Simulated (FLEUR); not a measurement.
# AlFe: which magnetic order is lowest, part 2 of 3

A self-consistent run ends on one state, which hangs on the start. Several orders of AlFe are started in FLEUR and their energies compared.

FLEUR MaX-R8.1; PBE; all-electron FLAPW, Dirac cores, scalar-relativistic bands.

So far, largest spin moment in the muffin-tin sphere (μB): step 2 (run 1 (ferro +)) 0.817.

## (3) Start 2: antiferro q=(1/2,1/2,1/2) +-

An opposed order shows whether neighbours prefer unlike signs.

This order needs a doubled cell of 4 atoms. The mesh is halved along the doubled vector, so that both cells sample the same points. The k list default-1 (kpts.xml, not shown) is a Γ-centred 5×10×10 mesh.

inp.xml

```
<?xml version="1.0" encoding="UTF-8" standalone="no"?>
<fleurInput fleurInputVersion="0.39">
   <comment>
      AlFe
   </comment>
   <calculationSetup>
      <cutoffs Kmax="4.1" Gmax="12.3" GmaxXC="12.3" numbands="0"/>
      <scfLoop itmax="90" minDistance="0.00002" maxIterBroyd="15" imix="Anderson" alpha="0.05" precondParam="0.0" spinf="2.0" sdNocoIR="T"/>
      <coreElectrons ctail="T" frcor="F" kcrel="0" coretail_lmax="0"/>
      <xcFunctional name="pbe" relativisticCorrections="F"/>
      <magnetism jspins="2"/>
      <soc l_soc="F" theta="0.0" phi="0.0" spav="F"/>
      <expertModes spex="0" secvar="F"/>
      <geometryOptimization l_f="F" forcealpha="1.0" forcemix="BFGS" epsdisp="0.00001" epsforce="0.00001"/>
      <ldaU l_linMix="F" mixParam="0.05" spinf="1.0"/>
   </calculationSetup>
   <cell>
      <bzIntegration valenceElectrons="38.0" mode="hist" fermiSmearingEnergy="0.00293995">
         <kPointListSelection listName="default-1"/>
         <xi:include xmlns:xi="http://www.w3.org/2001/XInclude" href="kpts.xml"> </xi:include>
      </bzIntegration>
      <xi:include xmlns:xi="http://www.w3.org/2001/XInclude" href="sym.xml"> </xi:include>
      <bulkLattice scale="1.0">
         <bravaisMatrix>
            <row-1>   10.9982060451719992     0.0000000000000000     0.0000000000000000</row-1>
            <row-2>    5.4991030225859996     5.4991030225859996     0.0000000000000000</row-2>
            <row-3>    5.4991030225859996     0.0000000000000000     5.4991030225859996</row-3>
         </bravaisMatrix>
      </bulkLattice>
   </cell>
   <atomSpecies>
      <species name="Aluminum (Al)" element="Al" atomicNumber="13">
         <mtSphere radius="1.83" gridPoints="605" logIncrement="0.019"/>
         <atomicCutoffs lmax="8" lnonsphr="6"/>
         <electronConfig flipSpins="F">
            <coreConfig>(1s1/2) (2s1/2) (2p1/2) (2p3/2)</coreConfig>
            <valenceConfig>(3s1/2) (3p1/2) (3p3/2)</valenceConfig>
            <stateOccupation state="(3p1/2)" spinUp="0.166667" spinDown="0.166667"/>
            <stateOccupation state="(3p3/2)" spinUp="0.333333" spinDown="0.333333"/>
         </electronConfig>
         <energyParameters s="3" p="3" d="3" f="4"/>
      </species>
      <species name="Iron (Fe) 2.801" element="Fe" atomicNumber="26">
         <mtSphere radius="2.68" gridPoints="885" logIncrement="0.014"/>
         <atomicCutoffs lmax="10" lnonsphr="8"/>
         <electronConfig flipSpins="F">
            <coreConfig>(1s1/2) (2s1/2) (2p1/2) (2p3/2)</coreConfig>
            <valenceConfig>(3s1/2) (3p1/2) (3p3/2) (4s1/2) (3d3/2) (3d5/2)</valenceConfig>
            <stateOccupation state="(3d3/2)" spinUp="1.4005" spinDown="0.9995"/>
            <stateOccupation state="(3d5/2)" spinUp="3.0" spinDown="0.6"/>
         </electronConfig>
         <energyParameters s="4" p="4" d="3" f="4"/>
         <lo type="SCLO" l="0" n="3" eDeriv="0"/>
         <lo type="SCLO" l="1" n="3" eDeriv="0"/>
      </species>
      <species name="Iron (Fe) -2.801" element="Fe" atomicNumber="26">
         <mtSphere radius="2.68" gridPoints="885" logIncrement="0.014"/>
         <atomicCutoffs lmax="10" lnonsphr="8"/>
         <electronConfig flipSpins="F">
            <coreConfig>(1s1/2) (2s1/2) (2p1/2) (2p3/2)</coreConfig>
            <valenceConfig>(3s1/2) (3p1/2) (3p3/2) (4s1/2) (3d3/2) (3d5/2)</valenceConfig>
            <stateOccupation state="(3d3/2)" spinUp="0.9995" spinDown="1.4005"/>
            <stateOccupation state="(3d5/2)" spinUp="0.6" spinDown="3.0"/>
         </electronConfig>
         <energyParameters s="4" p="4" d="3" f="4"/>
         <lo type="SCLO" l="0" n="3" eDeriv="0"/>
         <lo type="SCLO" l="1" n="3" eDeriv="0"/>
      </species>
   </atomSpecies>
   <atomGroups>
      <atomGroup species="Aluminum (Al)">
         <relPos label="                   1">-1.000/4.000 .0000000000 .0000000000</relPos>
         <relPos label="                   2">1.000/4.000 .0000000000 .0000000000</relPos>
         <force calculate="T" relaxXYZ="TTT"/>
      </atomGroup>
      <atomGroup species="Iron (Fe) 2.801">
         <relPos label="                   3">1.000/2.000 1.000/2.000 1.000/2.000</relPos>
         <force calculate="T" relaxXYZ="TTT"/>
      </atomGroup>
      <atomGroup species="Iron (Fe) -2.801">
         <relPos label="                   4">.0000000000 1.000/2.000 1.000/2.000</relPos>
         <force calculate="T" relaxXYZ="TTT"/>
      </atomGroup>
   </atomGroups>
   <output dos="F" band="F" slice="F">
      <bandDOS minEnergy="-.5*Htr" maxEnergy="0.5*Htr" sigma="0.015" storeEVData="T"/>
      <plotting iplot="0" polar="F">
         <plot TwoD="T" vec1="  1.0  0.0  0.0" vec2="  0.0  1.0  0.0" vec3="  0.0  0.0  1.0" zero="  0.0  0.0  0.0" file="plot"/>
      </plotting>
      <moessbauerParams electricFieldGradient="F" isomerShift="F" coreHyperfine="F" valenceHyperfine="F"/>
   </output>
</fleurInput>
```

crystal.txt

```
AlFe
&input film=F cartesian=F /
5.82000000000  0.00000000000  0.00000000000
2.91000000000  2.91000000000  0.00000000000
2.91000000000  0.00000000000  2.91000000000
1.8897261246
1.0 1.0 1.0

4
13 0.00000000000  0.00000000000  0.00000000000
13 0.50000000000  0.00000000000  0.00000000000
26 0.75000000000  0.50000000000  0.50000000000 : 2.801
26 0.25000000000  0.50000000000  0.50000000000 : -2.801

&kpt div1=5 div2=10 div3=10 gamma=T /
```

Started as:

```
> OMP_NUM_THREADS=1 inpgen -f crystal.txt > inpgen.log  # inp.xml is then edited as shown
> OMP_NUM_THREADS=1 mpirun -n 4 fleur_MPI > fleur.log
```

What it wrote:

```text
[banner, memory and clock lines left out]
Welcome to FLEUR        (www.flapw.de)
      MaX-Release 8.1          (www.max-centre.eu)

 ========== k-point set info ==========
 Selected k-point list: default-1
 k-point list type: mesh
 0 x 0 x 0
 Number of k points: 64

 ------------Calculation Setup---------------------------
 Number of PE/node        :            4
 Number of OMP-threads    :            1
 k-points in parallel     :            4
 pe's per k-point         :            1
 No of k-point loops      :           16
 Eigenvalue solver        :       lapack
 Number of basis functions:          417
 Approximate size of matrices (H+S) per k-point:         0.003 GB
 Iteration:     1   Distance:      20.57290661 me/bohr^3
 Iteration:     2   Distance:      19.80284190 me/bohr^3
 Iteration:     3   Distance:      14.52597535 me/bohr^3
 Iteration:     4   Distance:       6.72183565 me/bohr^3
 Iteration:     5   Distance:       6.40277002 me/bohr^3
 Iteration:     6   Distance:       5.10437759 me/bohr^3
 Iteration:     7   Distance:       5.40503284 me/bohr^3
 Iteration:     8   Distance:       3.13735164 me/bohr^3
 Iteration:     9   Distance:       2.67254256 me/bohr^3
 Iteration:    10   Distance:       1.95308605 me/bohr^3
[... 33 iterations left out ...]
 Iteration:    44   Distance:       0.00026069 me/bohr^3
 Iteration:    45   Distance:       0.00024518 me/bohr^3
 Iteration:    46   Distance:       0.00018727 me/bohr^3
 Iteration:    47   Distance:       0.00014948 me/bohr^3
 Iteration:    48   Distance:       0.00003428 me/bohr^3
 Iteration:    49   Distance:       0.00002891 me/bohr^3
 Iteration:    50   Distance:       0.00002535 me/bohr^3
 Iteration:    51   Distance:       0.00002220 me/bohr^3
 Iteration:    52   Distance:       0.00002007 me/bohr^3
 Iteration:    53   Distance:       0.00001815 me/bohr^3

 ********************************************************************
 Run finished successfully
 Stop message:
   all done
 ********************************************************************

--- out.xml (last complete iteration) ---
<iteration numberForCurrentRun="   53" overallNumber="   53">
         [... left out ...]
         <bandgap value="0.0000000023" units="eV"/>
         <sumValenceSingleParticleEnergies value="-24.7345419405" units="Htr"/>
         <FermiEnergy value="0.3392465174" units="Htr"/>
         <valenceDensity>
            <mtCharges spin="1">
               <mtCharge atomType="1" total="0.3506477" s="0.1555348" p="0.1629470" d="0.0295572" f="0.0023338"/>
               <mtCharge atomType="2" total="8.0859476" s="1.2882171" p="3.3589166" d="3.4158067" f="0.0189680"/>
               <mtCharge atomType="3" total="8.0859413" s="1.2882170" p="3.3589163" d="3.4158009" f="0.0189680"/>
            </mtCharges>
            <mtCharges spin="2">
               <mtCharge atomType="1" total="0.3506477" s="0.1555348" p="0.1629470" d="0.0295572" f="0.0023338"/>
               <mtCharge atomType="2" total="8.0859413" s="1.2882170" p="3.3589163" d="3.4158009" f="0.0189680"/>
               <mtCharge atomType="3" total="8.0859476" s="1.2882171" p="3.3589167" d="3.4158067" f="0.0189680"/>
            </mtCharges>
            <spinDependentCharge spin="1" total="19.0000000" interstitial="2.1268157" mtSpheres="16.8731843"/>
            <spinDependentCharge spin="2" total="19.0000000" interstitial="2.1268157" mtSpheres="16.8731843"/>
            <totalCharge value="38.0000000000"/>
         </valenceDensity>
         [... left out ...]
         <magneticMomentsInMTSpheres units="muBohr">
            <globalMagMoment atomType="1" vec="0.00000   0.00000   0.00000"/>
            <localMagMoment atomType="1" vec="0.00000   0.00000   0.00000"/>
            <globalMagMoment atomType="2" vec="0.00000   0.00000   0.00001"/>
            <localMagMoment atomType="2" vec="0.00000   0.00000   0.00001"/>
            <globalMagMoment atomType="3" vec="0.00000   0.00000  -0.00001"/>
            <localMagMoment atomType="3" vec="0.00000   0.00000  -0.00001"/>
         </magneticMomentsInMTSpheres>
         [... left out ...]
         <totalEnergy value="    -3031.2942429377" units="Htr">
            <sumOfEigenvalues value="    -1726.7670030368">
               <coreElectrons value="-1702.0324610963"/>
               <valenceElectrons value="-24.7345419405"/>
            </sumOfEigenvalues>
            <densityCoulombPotentialIntegral value="-4600.2748140618"/>
            <densityEffectivePotentialIntegral value="-4793.7252650203"/>
            <chargeDenXCDenIntegral value="-149.2416874409"/>
            <FockExchangeEnergyValence value="0.0000000000"/>
            <FockExchangeEnergyCore value="0.0000000000"/>
         [... left out ...]
            <tkbTimesEntropy value="0.0044923226"/>
            <freeEnergy value="-3031.2987352604"/>
            <extrapolationTo0K value="-3031.2964890991"/>
         </totalEnergy>
         <densityConvergence units="me/bohr^3">
            <chargeDensity spin="1" distance="0.0000090268"/>
            <chargeDensity spin="2" distance="0.0000093940"/>
            <overallChargeDensity distance="0.0000031632"/>
            <spinDensity distance="0.0000181509"/>
         </densityConvergence>
      </iteration>
```

Run time: 94 s. Hardware: 4 MPI ranks of Intel Xeon 6975P-C (Granite Rapids), shared host; peak memory 0.35 GiB.

The spin moment in the muffin-tin sphere vanishes on all atoms.

Numbers from this step:

```
free energy                                                       : -82485.8407 eV
program's band gap on this mesh (in a metal only a level spacing) : 2.30e-9 eV
final state                                                       : non-magnetic
```

It lies 33.9 meV a seeded atom over the first start.

## (4) Order 3, typed as antiferro q=(0,1/2,1/2) +-

Another pattern of signs weighs the neighbour shells otherwise.

The cell is doubled to 4 atoms to hold this order. The mesh is halved along the doubled vector, so that both cells sample the same points. The k list default-1 (kpts.xml, not shown) is a Γ-centred 10×5×10 mesh.

inp.xml, as its differences from that of step 3:

```diff
@@ -24,5 +24,5 @@
          <bravaisMatrix>
-            <row-1>   10.9982060451719992     0.0000000000000000     0.0000000000000000</row-1>
-            <row-2>    5.4991030225859996     5.4991030225859996     0.0000000000000000</row-2>
-            <row-3>    5.4991030225859996     0.0000000000000000     5.4991030225859996</row-3>
+            <row-1>    5.4991030225859996     0.0000000000000000     0.0000000000000000</row-1>
+            <row-2>    0.0000000000000000    10.9982060451719992     0.0000000000000000</row-2>
+            <row-3>    0.0000000000000000     5.4991030225859996     5.4991030225859996</row-3>
          </bravaisMatrix>
@@ -71,4 +71,4 @@
       <atomGroup species="Aluminum (Al)">
-         <relPos label="                   1">-1.000/4.000 .0000000000 .0000000000</relPos>
-         <relPos label="                   2">1.000/4.000 .0000000000 .0000000000</relPos>
+         <relPos label="                   1">.0000000000 .0000000000 .0000000000</relPos>
+         <relPos label="                   2">.0000000000 1.000/2.000 .0000000000</relPos>
          <force calculate="T" relaxXYZ="TTT"/>
@@ -76,3 +76,3 @@
       <atomGroup species="Iron (Fe) 2.801">
-         <relPos label="                   3">1.000/2.000 1.000/2.000 1.000/2.000</relPos>
+         <relPos label="                   3">1.000/2.000 .0000000000 1.000/2.000</relPos>
          <force calculate="T" relaxXYZ="TTT"/>
@@ -80,3 +80,3 @@
       <atomGroup species="Iron (Fe) -2.801">
-         <relPos label="                   4">.0000000000 1.000/2.000 1.000/2.000</relPos>
+         <relPos label="                   4">1.000/2.000 1.000/2.000 1.000/2.000</relPos>
          <force calculate="T" relaxXYZ="TTT"/>
```

crystal.txt

```
AlFe
&input film=F cartesian=F /
2.91000000000  0.00000000000  0.00000000000
0.00000000000  5.82000000000  0.00000000000
0.00000000000  2.91000000000  2.91000000000
1.8897261246
1.0 1.0 1.0

4
13 0.00000000000  0.00000000000  0.00000000000
13 0.00000000000  0.50000000000  0.00000000000
26 0.50000000000  0.00000000000  0.50000000000 : 2.801
26 0.50000000000  0.50000000000  0.50000000000 : -2.801

&kpt div1=10 div2=5 div3=10 gamma=T /
```

What it wrote:

```text
[banner, memory and clock lines left out]
Welcome to FLEUR        (www.flapw.de)
      MaX-Release 8.1          (www.max-centre.eu)

 ========== k-point set info ==========
 Selected k-point list: default-1
 k-point list type: mesh
 10 x 5 x 10
 Number of k points: 108

 [... set-up left out ...]
 Iteration:     1   Distance:      16.51952906 me/bohr^3
 Iteration:     2   Distance:      15.82969752 me/bohr^3
 Iteration:     3   Distance:      11.02783759 me/bohr^3
 Iteration:     4   Distance:       4.05185711 me/bohr^3
 Iteration:     5   Distance:       4.16885217 me/bohr^3
[...]
<sumOfEigenvalues value="    -1726.7467661026">
               <coreElectrons value="-1701.9924044439"/>
               <valenceElectrons value="-24.7543616586"/>
            </sumOfEigenvalues>
         [... left out ...]
            <freeEnergy value="-3031.2997027176"/>
            <extrapolationTo0K value="-3031.2975757562"/>
         </totalEnergy>
         <densityConvergence units="me/bohr^3">
            <chargeDensity spin="1" distance="0.0000075008"/>
            <chargeDensity spin="2" distance="0.0000085120"/>
            <overallChargeDensity distance="0.0000092397"/>
            <spinDensity distance="0.0000131171"/>
         </densityConvergence>
      </iteration>
```

It took 1.7 min on 4 MPI ranks; peak memory 0.4 GiB.

Spin moment in the muffin-tin sphere by atom:

```tsv
atom	spin moment in the muffin-tin sphere (μB)
Al1	0.000
Al2	0.000
Fe3	0.995
Fe4	-0.995
```

Read from the output:

* free energy: -82485.8670 eV
* program's band gap on this mesh (in a metal only a level spacing): 1.71e-7 eV
* magnetization: 0 μB
* final state: antiferromagnetic

It lies 20.7 meV a seeded atom over the first start, and its largest moment is 0.995 μB against 0.817 μB.

## (5) Run 4 (antiferro q=(0,0,1/2) +-)

Reversing part of the moments tests the sign of the couplings between them.

The cell is doubled to 4 atoms to hold this order. The mesh is halved along the doubled vector, so that both cells sample the same points. The k list default-1 (kpts.xml, not shown) is a Γ-centred 10×10×5 mesh.

inp.xml, as its differences from that of step 4:

```diff
@@ -25,4 +25,4 @@
             <row-1>    5.4991030225859996     0.0000000000000000     0.0000000000000000</row-1>
-            <row-2>    0.0000000000000000    10.9982060451719992     0.0000000000000000</row-2>
-            <row-3>    0.0000000000000000     5.4991030225859996     5.4991030225859996</row-3>
+            <row-2>    0.0000000000000000     5.4991030225859996     0.0000000000000000</row-2>
+            <row-3>    0.0000000000000000     0.0000000000000000    10.9982060451719992</row-3>
          </bravaisMatrix>
@@ -71,4 +71,4 @@
       <atomGroup species="Aluminum (Al)">
-         <relPos label="                   1">.0000000000 .0000000000 .0000000000</relPos>
-         <relPos label="                   2">.0000000000 1.000/2.000 .0000000000</relPos>
+         <relPos label="                   1">.0000000000 .0000000000 -1.000/4.000</relPos>
+         <relPos label="                   2">.0000000000 .0000000000 1.000/4.000</relPos>
          <force calculate="T" relaxXYZ="TTT"/>
@@ -76,3 +76,3 @@
       <atomGroup species="Iron (Fe) 2.801">
-         <relPos label="                   3">1.000/2.000 .0000000000 1.000/2.000</relPos>
+         <relPos label="                   3">1.000/2.000 1.000/2.000 .0000000000</relPos>
          <force calculate="T" relaxXYZ="TTT"/>
```

crystal.txt

```
AlFe
&input film=F cartesian=F /
2.91000000000  0.00000000000  0.00000000000
0.00000000000  2.91000000000  0.00000000000
0.00000000000  0.00000000000  5.82000000000
1.8897261246
1.0 1.0 1.0

4
13 0.00000000000  0.00000000000  0.00000000000
13 0.00000000000  0.00000000000  0.50000000000
26 0.50000000000  0.50000000000  0.25000000000 : 2.801
26 0.50000000000  0.50000000000  0.75000000000 : -2.801

&kpt div1=10 div2=10 div3=5 gamma=T /
```

What it wrote:

```text
[banner, memory and clock lines left out]
Welcome to FLEUR        (www.flapw.de)
      MaX-Release 8.1          (www.max-centre.eu)

 ========== k-point set info ==========
 Selected k-point list: default-1
 k-point list type: mesh
 0 x 0 x 0
 Number of k points: 64

 [... set-up left out ...]
 Iteration:     1   Distance:      16.34133805 me/bohr^3
 Iteration:     2   Distance:      15.67143914 me/bohr^3
 Iteration:     3   Distance:      11.74229708 me/bohr^3
 Iteration:     4   Distance:       5.24775755 me/bohr^3
 Iteration:     5   Distance:       7.33632749 me/bohr^3
[...]
<sumOfEigenvalues value="    -1726.7636597035">
               <coreElectrons value="-1702.0162669018"/>
               <valenceElectrons value="-24.7473928017"/>
            </sumOfEigenvalues>
         [... left out ...]
            <freeEnergy value="-3031.2997856879"/>
            <extrapolationTo0K value="-3031.2976488011"/>
         </totalEnergy>
         <densityConvergence units="me/bohr^3">
            <chargeDensity spin="1" distance="0.0000072193"/>
            <chargeDensity spin="2" distance="0.0000060283"/>
            <overallChargeDensity distance="0.0000070797"/>
            <spinDensity distance="0.0000112604"/>
         </densityConvergence>
      </iteration>
```

Elapsed: 65 s, on 4 MPI ranks; peak memory 0.35 GiB; 4.3 min of CPU time.

Numbers from this step:

| Property | Result |
| --- | --- |
| free energy | -82485.8693 eV |
| program's band gap on this mesh (in a metal only a level spacing) | 4.32e-7 eV |
| magnetization | 0 μB |
| final state | antiferromagnetic |
| largest moment | 0.7447 μB |

It lies 19.6 meV a seeded atom over the first start, and its largest moment is 0.745 μB against 0.817 μB.

(Part 2 of 3 ends here.)

[Logs and program files are shortened in this print: banners, set-up blocks, solver, clock and traceback lines can be left out without a mark of their own.]

[Logs are printed without paths, hosts, clocks, repeated set-up lines and the standing remarks that a program may print on its own settings, such as how far it seeks lower states.]

[Hosts, paths, dates, database ids (printed as entryN), source tags and the programs' standing remarks are cut or masked in the printed files.]

[Where a cell is said to come from a database of computed structures, the database is the Materials Project.]
